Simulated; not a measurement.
# CdSe monolayer: modes against biaxial strain in the plane of the sheet, part 2 of 3

Aim: how do the optical modes of CdSe monolayer shift and split under this strain?

DFT PBEsol, scalar-relativistic, plane waves, PAW; PAW set soft_1.

So far: The structure; Relaxation.

## (2) Relaxation (continued)

ELF in the ac plane at fractional y = 0.333, with atoms of Se within 0.2 Å of it. It is the smooth field of the valence electrons, not physical close to the nuclei.

Values, 24 rows by 14 columns, each cell a mean:
```
0.00 0.00 0.00 0.00 0.00 0.00 0.00 0.00 0.00 0.00 0.00 0.00 0.00 0.00
0.00 0.00 0.00 0.00 0.00 0.00 0.00 0.00 0.00 0.00 0.00 0.00 0.00 0.00
0.00 0.00 0.00 0.00 0.00 0.00 0.00 0.00 0.00 0.00 0.00 0.00 0.00 0.00
0.00 0.00 0.00 0.00 0.00 0.00 0.00 0.00 0.00 0.00 0.00 0.00 0.00 0.00
0.00 0.00 0.00 0.00 0.00 0.00 0.00 0.00 0.00 0.00 0.00 0.00 0.00 0.00
0.00 0.00 0.00 0.00 0.00 0.00 0.00 0.00 0.00 0.00 0.00 0.00 0.00 0.00
0.00 0.00 0.00 0.00 0.00 0.00 0.00 0.00 0.00 0.00 0.00 0.00 0.00 0.00
0.00 0.00 0.00 0.00 0.00 0.00 0.00 0.00 0.00 0.00 0.00 0.00 0.00 0.00
0.00 0.00 0.00 0.00 0.00 0.00 0.00 0.00 0.00 0.00 0.00 0.00 0.00 0.00
0.00 0.00 0.00 0.00 0.00 0.00 0.00 0.00 0.00 0.00 0.00 0.00 0.00 0.00
0.00 0.00 0.00 0.00 0.00 0.00 0.00 0.01 0.01 0.01 0.01 0.01 0.01 0.00
0.02 0.01 0.01 0.01 0.02 0.03 0.06 0.10 0.14 0.15 0.14 0.11 0.07 0.04
0.12 0.09 0.08 0.09 0.11 0.20 0.34 0.50 0.58 0.61 0.59 0.53 0.39 0.24
0.26 0.18 0.17 0.18 0.23 0.45 0.67 0.76 0.71 0.65 0.69 0.75 0.72 0.54
0.31 0.17 0.15 0.16 0.25 0.53 0.73 0.73 0.55 0.39 0.48 0.69 0.75 0.63
0.17 0.07 0.05 0.06 0.13 0.35 0.57 0.74 0.80 0.82 0.81 0.76 0.63 0.43
0.03 0.01 0.00 0.01 0.02 0.07 0.16 0.28 0.35 0.38 0.36 0.30 0.19 0.10
0.00 0.00 0.00 0.00 0.00 0.00 0.01 0.03 0.04 0.04 0.04 0.03 0.02 0.01
0.00 0.00 0.00 0.00 0.00 0.00 0.00 0.00 0.00 0.00 0.00 0.00 0.00 0.00
0.00 0.00 0.00 0.00 0.00 0.00 0.00 0.00 0.00 0.00 0.00 0.00 0.00 0.00
0.00 0.00 0.00 0.00 0.00 0.00 0.00 0.00 0.00 0.00 0.00 0.00 0.00 0.00
0.00 0.00 0.00 0.00 0.00 0.00 0.00 0.00 0.00 0.00 0.00 0.00 0.00 0.00
0.00 0.00 0.00 0.00 0.00 0.00 0.00 0.00 0.00 0.00 0.00 0.00 0.00 0.00
0.00 0.00 0.00 0.00 0.00 0.00 0.00 0.00 0.00 0.00 0.00 0.00 0.00 0.00
```
Columns run along a (4.4 Å), rows up along c (24.4 Å). Atoms in or near the plane, at fractional coordinates: Se at (0.67, 0.40).

## (3) Tight relaxation

Phonons need small forces and stress, so the relaxation is finished with tight tolerances on 9×9×1 k points.

Contents of input.yaml:

```yaml
crystal:
  lattice:
    - [4.36145681, 0.0, 0.0]
    - [-2.180728405, 3.777132395, 0.0]
    - [0.0, 0.0, 24.4]
  atoms:
    - { symbol: Cd, position: [0.3333333333, 0.6666666667, 0.4158831662] }
    - { symbol: Se, position: [0.6666666667, 0.3333333333, 0.403788965] }
  periodic: [true, true, false]
kpoints:
  mp_grid: { grid: [9, 9, 1] }
hamiltonian:
  xc: pbesol
  pseudopotentials: { kind: paw, paw: { folder: soft_1 }, xc_functional: pbe }
scf:
  occupations: { method: fixed }
output:
  forces: true
  stress: true
  eigenvalues: true
  write_density: true
  write_potential: true
  elf: true
  volumetric_format: npy
relax:
  adjacent_minimum: "off"
  f_tol: 0.001
  max_steps: 60
  cell: { stress_2d_tol: 0.002 }
```

The run is started by

```console
> dft run input.yaml --threads 4 --pin off --max-ram 16384MiB --backend cpu --events-out ev --progress --plain --runs-dir out
```

Numbers of over 12 decimals in the logs are rounded to 6 here.

Output:

```text
[...]
Crystal: 2 atoms, lattice volume = 401.961 Å³
Basis set: ecut = 420 eV, 7935 PW (Γ), exchange–correlation on 60×60×360 points (8 copies of the dense FFT grid, shifted against one another)
Bands: 22, of which v1, the nominal top of the filled ones, is band 18 counted from 1 (17 counted from 0)
Symmetry: 6 space group operations
[...]
k-points: 12 of 81 (time reversal used)
[...]
° read free of the cell's end (the report's vacuum.weakly_bound_levels)
--- Relaxed structure (1 steps of the walk, 1 accepted, 1 SCFs on fresh bases) ---
[...]
cell:  # Å, volume = 401.9607 Å³
    - [4.361457, 0.0, 0.0]
    - [-2.180728, 3.777132, 0.0]
    - [0.0, 0.0, 24.4]
  atoms:
    - { symbol: Cd, position: [0.333333, 0.666667, 0.415883] }
    - { symbol: Se, position: [0.666667, 0.333333, 0.403788965] }
[key lines of the parts left out:]
SCF converged after 10 iterations
Free energy (F): -13608.841663 eV
Fermi energy:    -5.702262 eV
P = ½ c Tr σ = 0.0018 N/m
```

Wall time 10 s (4 threads of Arm Neoverse V1, shared host); peak memory 0.68 GiB.

Little changed from the start: no atom moved by 0.005 Å and no cell edge by 0.1 %.

ELF in the ac plane at fractional y = 0.333, with atoms of Se within 0.2 Å of it. It is the smooth field of the valence electrons, not physical close to the nuclei.

Ten even steps from '0' (0.00) to '9' (0.82), each cell a mean:
```
00000000000000
00000000000000
00000000000000
00000000000000
00000000000000
00000000000000
00000000000000
00000000000000
00000000000000
00000000000000
00000000000000
00000001111100
11111246777642
32222589878986
32123688645897
20001468999975
00000013444321
00000000000000
00000000000000
00000000000000
00000000000000
00000000000000
00000000000000
00000000000000
```
Columns run along a (4.4 Å), rows up along c (24.4 Å). Atoms in or near the plane, at fractional coordinates: Se at (0.67, 0.40).

Valence density in the ac plane at fractional y = 0.333, with atoms of Se within 0.2 Å of it. It is the smooth field of the valence electrons, not physical close to the nuclei.

Ten steps, logarithmic in the rise over the least value, from '_' (0 e/Å³) to '@' (23 e/Å³), each cell a mean:
```
____________________________
____________________________
____________________________
____________________________
____________________________
____________________________
____________________________
____________________________
____________________________
____________________________
____________________________
____________________________
____________________________
..__..__......::++**++--::..
..______....::==##@@%%++::..
______________..........____
____________________________
____________________________
____________________________
____________________________
____________________________
____________________________
____________________________
____________________________
```
Columns run along a (4.4 Å), rows up along c (24.4 Å). Atoms in or near the plane, at fractional coordinates: Se at (0.67, 0.40).

Electrostatic potential energy in the ac plane at fractional y = 0.333, with atoms of Se within 0.2 Å of it. With pseudopotentials it is smooth inside the atoms' cores, unlike the true potential.

Ten even steps from '_' (-8.1 eV) to '@' (0.4 eV), each cell a mean:
```
@@@@@@@@@@@@@@@@@@@@@@@@@@@@
@@@@@@@@@@@@@@@@@@@@@@@@@@@@
@@@@@@@@@@@@@@@@@@@@@@@@@@@@
@@@@@@@@@@@@@@@@@@@@@@@@@@@@
@@@@@@@@@@@@@@@@@@@@@@@@@@@@
@@@@@@@@@@@@@@@@@@@@@@@@@@@@
@@@@@@@@@@@@@@@@@@@@@@@@@@@@
@@@@@@@@@@@@@@@@@@@@@@@@@@@@
@@@@@@@@@@@@@@@@@@@@@@@@@@@@
@@@@@@@@@@@@@@@@@@@@@@@@@@@@
@@@@@@@@@@@@@@@@@@@@@@@@@@@@
@@@@%%@@@@@@@@@@@@@@@@@@@@@@
%%%%##%%%%%%@@@@@@%%@@@@@@%%
++==--==++++--....::....::++
++++==++++==..__--++==____--
%%%%%%%%%%%%%%##**++++**%%%%
@@@@@@@@@@@@@@@@@@@@@@@@@@@@
@@@@@@@@@@@@@@@@@@@@@@@@@@@@
@@@@@@@@@@@@@@@@@@@@@@@@@@@@
@@@@@@@@@@@@@@@@@@@@@@@@@@@@
@@@@@@@@@@@@@@@@@@@@@@@@@@@@
@@@@@@@@@@@@@@@@@@@@@@@@@@@@
@@@@@@@@@@@@@@@@@@@@@@@@@@@@
@@@@@@@@@@@@@@@@@@@@@@@@@@@@
```
Columns run along a (4.4 Å; values clipped at the 3rd and 97th percentile), rows up along c (24.4 Å). Atoms in or near the plane, at fractional coordinates: Se at (0.67, 0.40).

The largest force component left is 0.74 meV/Å, within the tolerances set.

## (4) Modes at rest

Phonons follow from the second derivative of the energy, found here by linear response.

The modes at rest are the reference of the series.

input.yaml, the sections that differ from step 3:

```yaml
output:
  eigenvalues: true
phonons:
  method: dfpt
# crystal, kpoints, hamiltonian, scf: as in step 3
# relax: removed
```

Output:

```text
[...]
Crystal: 2 atoms, lattice volume = 401.961 Å³
Basis set: ecut = 420 eV, 7935 PW (Γ), exchange–correlation on 60×60×360 points (8 copies of the dense FFT grid, shifted against one another)
Bands: 22, of which v1, the nominal top of the filled ones, is band 18 counted from 1 (17 counted from 0)
Symmetry: 6 space group operations
k-points: 25 of 81 (irreducible under 2 space group operations, time reversal used)
[...]
SCF iter   1: F=—  HF=-13609.418497 eV  |F-HF|=—  |Δ(HF+E_count)|=         —  Δρ=1.37e-2  dr2=1.80e0  ethr=3.10e-3  ⟨swp⟩=6.6  Hψ=2545  notcnv=0  defer=46
[...]
SCF iter  11: F=-13608.841663 eV  HF=-13608.841663 eV  |F-HF|=1.82e-12  |Δ(HF+E_count)|=    0.00e0  Δρ=1.10e-7  dr2=4.20e-11  ethr=1.00e-12  ⟨swp⟩=22.2  Hψ=5157  notcnv=0
SCF 1 converged in 11 iterations: F = -13608.841663 eV  dr2 = 4.20e-11
[...]
DFPT response loops at Γ: preconditioner auto → none (the input reference at scf.mixing.eps_inf says where Resta's filter doesn't serve); β = 0.50; Broyden in place of MSR1
SCF converged after 11 iterations
Free energy (F): -13608.841663 eV
[...]
Internal energy: -13608.841663 eV  (E = F + TS)
E sigma→0 (E₀):  -13608.841663 eV
Fermi energy:    -5.702262 eV
[...]
--- Band table (eV; the first three rows and the last of 25) ---
  k-point 0: bands = [... 14 lower, -12.9371, -7.0167, -5.7023, -5.7023, -4.4553, -0.9211 (-0.9227°), -0.0636, 0.1966]
  k-point 1: bands = [... 14 lower, -12.9247, -6.9879, -6.4847, -5.8849, -3.6824, -0.8395 (-0.8407°), -0.0068, 0.2903]
  k-point 2: bands = [... 14 lower, -12.8924, -7.8144, -6.5945, -6.3016, -2.8167, -0.8227 (-0.8227°), 0.0858, 0.4684]
  k-point 24: bands = [... 14 lower, -12.7903, -8.9817, -7.4276, -6.1077, -1.7583, -0.6974 (-0.6974°), 0.3703, 1.2094]
  ° read free of the cell's end (the report's vacuum.weakly_bound_levels)
--- Phonons (Γ-DFPT): 4 representative perturbations + reference, on 25 of 81 k-points (Σ response iterations 17) ---
  k mesh reduced under 2 symmetry operations, with k and −k counted as one. Each operation leaves every solved perturbation unchanged. A smaller set is not used because it would not reduce the number of displacements times k-points to solve
  ASR residual: 9.005e-5 → 0.000e0 eV/Å²; symmetrization residual: 6.647e-5 eV/Å²
  ASR residual per site (eV/Å²): 9.00e-5 1.16e-5
  Γ frequencies (cm⁻¹): 0.00 0.00 0.00 52.43 212.73 212.73
  non-analytic LO–TO correction: not included (Born effective charges unavailable; polar crystals: no LO–TO splitting at Γ)
```

Elapsed: 35 s, on 4 threads; peak memory 1.2 GiB; 2.2 min of CPU time.

Reading the cycles: dr2 is the Hartree energy of the density residual (eV), the measure of convergence; HF is the Harris–Foulkes estimate of the energy, which meets the free energy F at convergence.

This step gave:

| Property | Result |
| --- | --- |
| sum-rule residual before enforcement | 9.00e-5 eV/Å² |
| point group | 3m |
| highest optical mode at the zone centre (no LO-TO term) | 212.7 cm⁻¹ |
| lowest optical zone-centre mode | 52.43 cm⁻¹ |

Without the LO-TO term. Patterns of degenerate modes are one choice out of their space. The modes at Γ (shares of kinetic energy by element, %):

```
mode  frequency (cm⁻¹)  symmetry  Cd %  Se %
   1               0.0  acoustic    59    41
   2               0.0  acoustic    59    41
   3               0.0  acoustic    59    41
   4              52.4        A1    41    59
   5             212.7         E    41    59
   6             212.7         E    41    59
```

Displacements in mode 4 (52.4 cm⁻¹), the largest set to 1:
```
Cd1  0.00  0.00 -0.70
Se2  0.00  0.00  1.00
```

Displacements in mode 5 (212.7 cm⁻¹), the largest set to 1:
```
Cd1  0.00 -0.70  0.00
Se2  0.00  1.00  0.00
```

Before it was imposed, the acoustic sum rule was missed by 9.0e-5 eV/Å². Small misses are needed for a sound result but don't prove that mesh and cutoff are converged. The lowest optical mode is real, 52.4 cm⁻¹.

## (5) Relaxation of a member: biaxial strain of +5 % in the plane of the sheet

The cell takes a biaxial strain of +5 % in the plane of the sheet. The cell is held, and the atoms relax in it.

input.yaml, the sections that differ from step 4:

```yaml
crystal:
  lattice:
    - [4.5795296505, 0.0, 0.0]
    - [-2.2897648253, 3.9659890147, 0.0]
    - [0.0, 0.0, 24.4]
  atoms:
    - { symbol: Cd, position: [0.3333333333, 0.6666666667, 0.4098537797] }
    - { symbol: Se, position: [0.6666666667, 0.3333333333, 0.4098183515] }
  periodic: [true, true, false]
scf:
  occupations: { method: gaussian, width: 0.02 }
output:
  forces: true
  stress: true
  eigenvalues: true
relax:
  adjacent_minimum: "off"
  f_tol: 0.001
  max_steps: 60
# kpoints, hamiltonian: as in step 4
# phonons: removed
```

Output:

```text
[...]
° read free of the cell's end (the report's vacuum.weakly_bound_levels)
--- Relaxed structure (2 steps of the walk, 2 accepted, 0 SCFs on fresh bases) ---
  F+E_penalty+E_count = -13608.70883159 eV   max|allowed force component| = 2.545e-4 eV/Å
  cell:  # Å, volume = 443.1617 Å³
    - [4.579530, 2.88674462363212e-11, 0.0]
    - [-2.289765, 3.965989, 0.0]
    - [0.0, 0.0, 24.4]
  atoms:
    - { symbol: Cd, position: [0.333333, 0.666667, 0.409854] }
    - { symbol: Se, position: [0.666667, 0.333333, 0.409818] }
[key lines of the parts left out:]
SCF converged after 2 iterations
Free energy (F): -13608.708832 eV
Fermi energy:    -5.484116 eV
P = ½ c Tr σ = -2.4159 N/m
```

Run time: 7.6 s. Hardware: 4 threads; peak memory 0.72 GiB.

Hardly anything moved in the relaxation; the energy changed by under 0.2 meV an atom.

This step gave:

- gap on the k-mesh: 0.6082 eV
- area per atom: 9.081 Å²

The largest force component left is 0.25 meV/Å.

## (6) Modes of this member: biaxial strain of +5 % in the plane of the sheet

The zone-centre modes follow for biaxial strain of +5 % in the plane of the sheet.

input.yaml: that of step 5 with these lines changed.

```diff
@@ -15,10 +15,6 @@
 scf:
-  occupations: { method: gaussian, width: 0.02 }
+  occupations: { method: fixed }
 output:
-  forces: true
-  stress: true
   eigenvalues: true
-relax:
-  adjacent_minimum: "off"
-  f_tol: 0.001
-  max_steps: 60
+phonons:
+  method: dfpt
```

Output:

```text
[...]
Crystal: 2 atoms, lattice volume = 443.162 Å³
Basis set: ecut = 420 eV, 8727 PW (Γ), exchange–correlation on 64×64×360 points (8 copies of the dense FFT grid, shifted against one another)
Bands: 22, of which v1, the nominal top of the filled ones, is band 18 counted from 1 (17 counted from 0)
Symmetry: 6 space group operations
k-points: 25 of 81 (irreducible under 2 space group operations, time reversal used)
[...]
SCF iter   1: F=—  HF=-13609.331358 eV  |F-HF|=—  |Δ(HF+E_count)|=         —  Δρ=1.31e-2  dr2=1.92e0  ethr=3.10e-3  ⟨swp⟩=6.6  Hψ=2527  notcnv=0  defer=46
[...]
SCF iter  11: F=-13608.708832 eV  HF=-13608.708832 eV  |F-HF|=1.82e-11  |Δ(HF+E_count)|=  1.67e-10  Δρ=2.61e-8  dr2=2.89e-12  ethr=1.00e-12  ⟨swp⟩=20.1  Hψ=4841  notcnv=0
SCF 1 converged in 11 iterations: F = -13608.708832 eV  dr2 = 2.89e-12
[...]
SCF converged after 11 iterations
Free energy (F): -13608.708832 eV
[...]
Internal energy: -13608.708832 eV  (E = F + TS)
E sigma→0 (E₀):  -13608.708832 eV
Fermi energy:    -5.788439 eV
[...]
--- Band table (eV; the first three rows and the last of 25) ---
  k-point 0: bands = [... 14 lower, -13.0806, -6.6807, -6.0214, -6.0214, -5.1802, -0.6157 (-0.6170°), -0.4558, 0.3304]
  k-point 1: bands = [... 14 lower, -13.0721, -6.8534, -6.6038, -6.1638, -4.3630, -0.6367 (-0.6373°), -0.3668, 0.1397]
  k-point 2: bands = [... 14 lower, -13.0488, -7.8926, -6.4925, -6.3955, -3.4533, -0.8061 (-0.8062°), -0.2789, 0.2855]
  k-point 24: bands = [... 14 lower, -12.9760, -8.8824, -7.3808, -6.0016, -2.0734, -1.2652, 0.0134, 1.0562]
  ° read free of the cell's end (the report's vacuum.weakly_bound_levels)
[...]
ASR residual: 6.712e-5 → 0.000e0 eV/Å²; symmetrization residual: 1.821e-4 eV/Å²
  ASR residual per site (eV/Å²): 2.08e-5 6.71e-5
  Γ frequencies (cm⁻¹): 0.00 0.00 0.00 41.54 163.06 163.06
[...]
```

Elapsed: 40 s, on 4 threads; peak memory 1.3 GiB.

This step gave:

```
sum-rule residual before enforcement                    : 6.71e-5 eV/Å²
highest optical mode at the zone centre (no LO-TO term) : 163.1 cm⁻¹
lowest optical zone-centre mode                         : 41.54 cm⁻¹
```

Without the LO-TO term. Patterns of degenerate modes are one choice out of their space. The modes at Γ (shares of kinetic energy by element, %):

```
mode  frequency (cm⁻¹)  symmetry  Cd %  Se %
   1               0.0  acoustic    59    41
   2               0.0  acoustic    59    41
   3               0.0  acoustic    59    41
   4              41.5        A1    41    59
   5             163.1         E    41    59
   6             163.1         E    41    59
```

Displacements in mode 4 (41.5 cm⁻¹), the largest set to 1:
```
Cd1  0.00  0.00 -0.70
Se2  0.00  0.00  1.00
```

Displacements in mode 6 (163.1 cm⁻¹), the largest set to 1:
```
Cd1  0.00 -0.70  0.00
Se2  0.00  1.00  0.00
```

The lowest optical mode is real, 41.5 cm⁻¹, and the highest lies at 163.1 cm⁻¹.

For the highest optical mode at the zone centre (no LO-TO term), step 4 gave 213 cm⁻¹; this run, with strain 5 %, gives 163 cm⁻¹ (-23 %).

## (7) A member of the series: biaxial strain of -3 % in the plane of the sheet

The cell takes a biaxial strain of -3 % in the plane of the sheet. The cell is held, and the atoms relax in it.

input.yaml, the sections that differ from step 6:

```yaml
crystal:
  lattice:
    - [4.2306131057, 0.0, 0.0]
    - [-2.1153065528, 3.6638184231, 0.0]
    - [0.0, 0.0, 24.4]
  atoms:
    - { symbol: Cd, position: [0.3333333333, 0.6666666667, 0.4192299024] }
    - { symbol: Se, position: [0.6666666667, 0.3333333333, 0.4004422288] }
  periodic: [true, true, false]
scf:
  occupations: { method: gaussian, width: 0.02 }
output:
  forces: true
  stress: true
  eigenvalues: true
relax:
  adjacent_minimum: "off"
  f_tol: 0.001
  max_steps: 60
# kpoints, hamiltonian: as in step 6
# phonons: removed
```

Output:

```text
[...]
Crystal: 2 atoms, lattice volume = 378.205 Å³
Basis set: ecut = 420 eV, 7335 PW (Γ), exchange–correlation on 60×60×360 points (8 copies of the dense FFT grid, shifted against one another)
Bands: 22, of which v1, the nominal top of the filled ones, is band 18 counted from 1 (17 counted from 0)
Symmetry: 6 space group operations
[...]
--- Relaxed structure (5 steps of the walk, 5 accepted, 0 SCFs on fresh bases) ---
  F+E_penalty+E_count = -13608.79515632 eV   max|allowed force component| = 5.178e-5 eV/Å
  cell:  # Å, volume = 378.2048 Å³
    - [4.230613, -2.8867471632575142e-11, 0.0]
    - [-2.115307, 3.663818, 0.0]
    - [0.0, 0.0, 24.4]
  atoms:
    - { symbol: Cd, position: [0.333333, 0.666667, 0.420719] }
    - { symbol: Se, position: [0.666667, 0.333333, 0.398953] }
[key lines of the parts left out:]
SCF converged after 5 iterations
Free energy (F): -13608.795156 eV
Fermi energy:    -4.606894 eV
P = ½ c Tr σ = 1.5506 N/m
```

The job ended after 14 s (4 threads; peak memory 0.67 GiB).

[end of part 2 of 3]

[Logs are printed without paths, hosts, clocks, repeated set-up lines and the standing remarks that a program may print on its own settings, such as how far it seeks lower states.]

[Hosts, paths, dates, database ids (printed as entryN), source tags and the programs' standing remarks are cut or masked in the printed files.]
